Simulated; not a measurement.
# SnS2/MgBr2: band offsets and transmission through a thin layer, part 5 of 5

Aim: the band alignment of SnS2/MgBr2 and what a thin layer of the second crystal passes. The lead is SnS2 1T layers and the layer set into it MgBr2 1T layers, on a common net of side 3.83 Å (+4.1 % and +0.0 % against typed lattice constants near PBE's). Layer spacings come from each crystal relaxed along the normal on that net, and the joins take the mean spacing. The first steps treat the bulk crystals alone.

PBE+D3(BJ) DFT, plane waves, PAW files (the session's first sound run).

So far. Step 10 (Relaxation): The largest force component on a free atom ends at 0.0060 eV/Å. Step 12 (Band offsets on the relaxed joins): The valence offset is -1.20 eV. The program warns that the averaged potential varies by up to 0.11 eV inside a window, over its limit of 0.03 eV, so these middles are not quite bulk-like.

The structure was built from a prototype and need not be the compound's stable phase.

**13. A check of the settings**

This step: PBE DFT, plane waves, PAW files; ballistic transmission by layer matching, the first crystal as both leads; changed: output.transmission.e_range = [-1, 1], output.transmission.de = 0.035.

System of this step: SnS2 (12) / MgBr2 (3). The cell holds 15 atoms: 8 S, 4 Sn, 2 Br and 1 Mg. Cell: a = 3.830 Å, b = 3.830 Å, c = 28.401 Å, α = 90.0°, β = 90.0°, γ = 120.0°. Regions: 0: SnS2, 12 atoms (8 S and 4 Sn); 1: MgBr2, 3 atoms (2 Br and 1 Mg). The structure's axis is c.

This run repeats an earlier one, its twin (the barrier run, SnS2 12 / MgBr2 3), with two settings changed (output.transmission.e_range, output.transmission.de; files written aside). It is meant to test what the energy window and step decide. Where the input is shown as a difference, that is against the step before, not the twin.

File input.yaml:

```yaml
crystal:
  lattice:
    - [3.83, 0.0, 0.0]
    - [-1.915, 3.3168772965, 0.0]
    - [0.0, 0.0, 28.4006150303]
  atoms:
    - { symbol: S, position: [0.3333333333, 0.6666666667, 0.0] }
    - { symbol: Sn, position: [0.0, 0.0, 0.0500288262] }
    - { symbol: S, position: [0.6666666667, 0.3333333333, 0.1000576524] }
    - { symbol: S, position: [0.3333333333, 0.6666666667, 0.1948629158] }
    - { symbol: Sn, position: [0.0, 0.0, 0.244891742] }
    - { symbol: S, position: [0.6666666667, 0.3333333333, 0.2949205682] }
    - { symbol: S, position: [0.3333333333, 0.6666666667, 0.3897258316] }
    - { symbol: Sn, position: [0.0, 0.0, 0.4397546578] }
    - { symbol: S, position: [0.6666666667, 0.3333333333, 0.489783484] }
    - { symbol: S, position: [0.3333333333, 0.6666666667, 0.5845887474] }
    - { symbol: Sn, position: [0.0, 0.0, 0.6346175736] }
    - { symbol: S, position: [0.6666666667, 0.3333333333, 0.6846463998] }
    - { symbol: Br, position: [0.3333333333, 0.6666666667, 0.7892478432] }
    - { symbol: Mg, position: [0.0, 0.0, 0.8423231999] }
    - { symbol: Br, position: [0.6666666667, 0.3333333333, 0.8953985566] }
kpoints:
  mp_grid: { grid: [8, 8, 1] }
scf:
  occupations: { method: fermi_dirac, width: 0.02585 }
  max_iter: 120
hamiltonian:
  xc: pbe
output:
  eigenvalues: true
  transmission:
    leads: [[4, 7]]
    kpoints: [[0.0, 0.0]]
    e_range: [-1, 1]
    de: 0.035
  write_potential: true
  write_density: true
  volumetric_format: npy
```

Run with:

```bash
dft run input.yaml --threads 4 --pin off --max-ram 10240MiB --backend cpu --events-out ev --progress --plain --runs-dir out
```

Numbers of over 12 decimals in the logs are rounded to 6 here.

The log of the run:

```text
[...]
Crystal: 15 atoms, lattice volume = 360.791 Å³
Basis set: ecut = 420 eV, 7055 PW (Γ)
Bands: 79, of which v1, the nominal top of the filled ones, is band 64 counted from 1 (63 counted from 0)
Symmetry: 12 space group operations
[...]
k-points: 10 of 64
[...]
SCF iter   1: F=—  HF=-38812.020835 eV  |F-HF|=—  |Δ(HF+E_count)|=         —  Δρ=1.26e-3  dr2=2.47e-2  ethr=1.77e-3  ⟨swp⟩=7.6  Hψ=3360  notcnv=0  defer=9
[...]
SCF iter   9: F=-38812.013335 eV  HF=-38812.013335 eV  |F-HF|=1.88e-8  |Δ(HF+E_count)|=   1.50e-7  Δρ=1.46e-6  dr2=8.36e-9  ethr=7.81e-11  ⟨swp⟩=9.6  Hψ=2833  notcnv=0
SCF 1 converged in 9 iterations: F = -38812.013335 eV  dr2 = 8.36e-9
[...]
transmission: 7 of 39 steps passed
transmission: 10 of 39 steps passed
[...]
transmission: 39 of 39 steps passed
Second SCF, for the conductance: iteration 1, dr2 2.903e-7 eV
Second SCF, for the conductance: iteration 2, dr2 5.227e-8 eV
Second SCF, for the conductance: iteration 3, dr2 3.262e-8 eV
transmission: 7 of 39 steps passed
transmission: 10 of 39 steps passed
[...]
transmission: 39 of 39 steps passed
SCF converged after 9 iterations
Free energy (F): -38812.013335 eV
[...]
Internal energy: -38812.013335 eV  (E = F + TS)
E sigma→0 (E₀):  -38812.013335 eV
Fermi energy:    6.352791 eV
[...]
--- Band table (eV; the first three rows and the last of 10) ---
  k-point 0: bands = [... 60 lower, 5.0442, 5.0442, 5.2196, 5.8911, 6.7833, 7.2578, 7.5740, 7.8687, ... 11 higher]
  k-point 1: bands = [... 60 lower, 5.2045, 5.2199, 5.4881, 5.8694, 7.5486, 7.6313, 7.7409, 7.8318, ... 11 higher]
  k-point 2: bands = [... 60 lower, 5.1946, 5.2882, 5.4444, 5.6454, 7.2544, 7.4562, 7.7024, 7.8771, ... 11 higher]
  k-point 9: bands = [... 60 lower, 5.0948, 5.2069, 5.4169, 5.4931, 7.4543, 7.7063, 7.9791, 8.2111, ... 11 higher]
--- Transmission ---
  basis      : 109 plane waves across, 39 finite elements along
  points     : 1, as listed
  filling    : by a second SCF (3 iterations) under fermi_dirac of width 0.025852 eV on a mesh of 8 x 8 x 7, whose Fermi level is 6.355255 eV
[...]
channels       : 0.000000e0 a spin
    conductance    : 1.9651e10 S/m² at 300 K; may be off by some 0.0 % by where its bands' edges are placed
    slowest decay  : 0.0597 /Å at (0.0000, 0.0000)
  junction   : crystal 0 to crystal 0, 9.72 to 32.59 Å
    transmission   : 0.000000e0 a spin
    conductance    : 6.2576e8 S/m² at 300 K (6.2584e8 on every other energy)
    error estimate : 0.0 % from the energy spacing and 0.0 % from band edges of the leads and from resonances (wavevectors taken as independent; lower de), 477.0 % from the steps of its leads' Hamiltonians or their offsets (lay more layers)
    resistance     : 1.5472e3 Ω µm² beyond half of each lead's own
```

Elapsed: 11 s, on 4 threads of AMD EPYC 9R45, shared host; peak memory 1.6 GiB.

Numbers from this step:

| Item | Value |
| --- | --- |
| free energy | -38812.0133 eV |
| Fermi energy | 6.353 eV |
| potential step in the lower lead | 54 meV |

One spin. The transmission, mean over the listed wavevectors by energy, zero at the Fermi level of the second SCF:

```
energy (eV)  transmission, mean over the listed wavevectors
     -1.000                                           0.296
     -0.930                                           0.283
     -0.860                                           0.269
     -0.790                                           0.254
     -0.720                                           0.238
     -0.650                                           0.220
     -0.580                                           0.199
     -0.510                                           0.173
     -0.440                                           0.140
     -0.370                                          0.0910
     -0.300                                         0.00819
     -0.230                                               0
     -0.160                                               0
     -0.090                                               0
     -0.020                                               0
      0.015                                               0
      0.085                                               0
      0.155                                               0
      0.225                                               0
      0.295                                          0.0241
      0.365                                          0.0780
      0.435                                          0.0981
      0.505                                           0.105
      0.540                                           0.106
      0.575                                           0.106
      0.645                                           0.103
      0.715                                          0.0988
      0.785                                          0.0932
      0.855                                          0.0870
      0.925                                          0.0802
      0.995                                          0.0731
```

At the Fermi level of the second SCF the transmission is 0. At the computed energies it stays below 0.01 from -0.30 to 0.26 eV.

**14. What came out**

```
valence-band offset (barrier less lead)    : -1.18 eV
conduction-band offset (barrier less lead) : 2.58 eV
valence-band offset, relaxed joins         : -1.20 eV
conduction-band offset, relaxed joins      : 2.56 eV
```

On joins as laid the valence offset is -1.18 eV and the conduction offset +2.58 eV. The second crystal's gap straddles the lead's (type I), so it is a barrier for electrons and for holes. The offsets join the lowest edges, whatever their valley, so carriers of one wavevector can meet a higher barrier. On relaxed joins the offsets are -1.20 and +2.56 eV, of the same type. A semilocal functional narrows gaps, and that error enters the offsets. The transmission is the mean over the listed wavevectors alone, without spin-orbit coupling.

[Logs are printed without paths, hosts, clocks, repeated set-up lines and the standing remarks that a program may print on its own settings, such as how far it seeks lower states.]

[Hosts, paths, dates, database ids (printed as entryN), source tags and the programs' standing remarks are cut or masked in the printed files.]
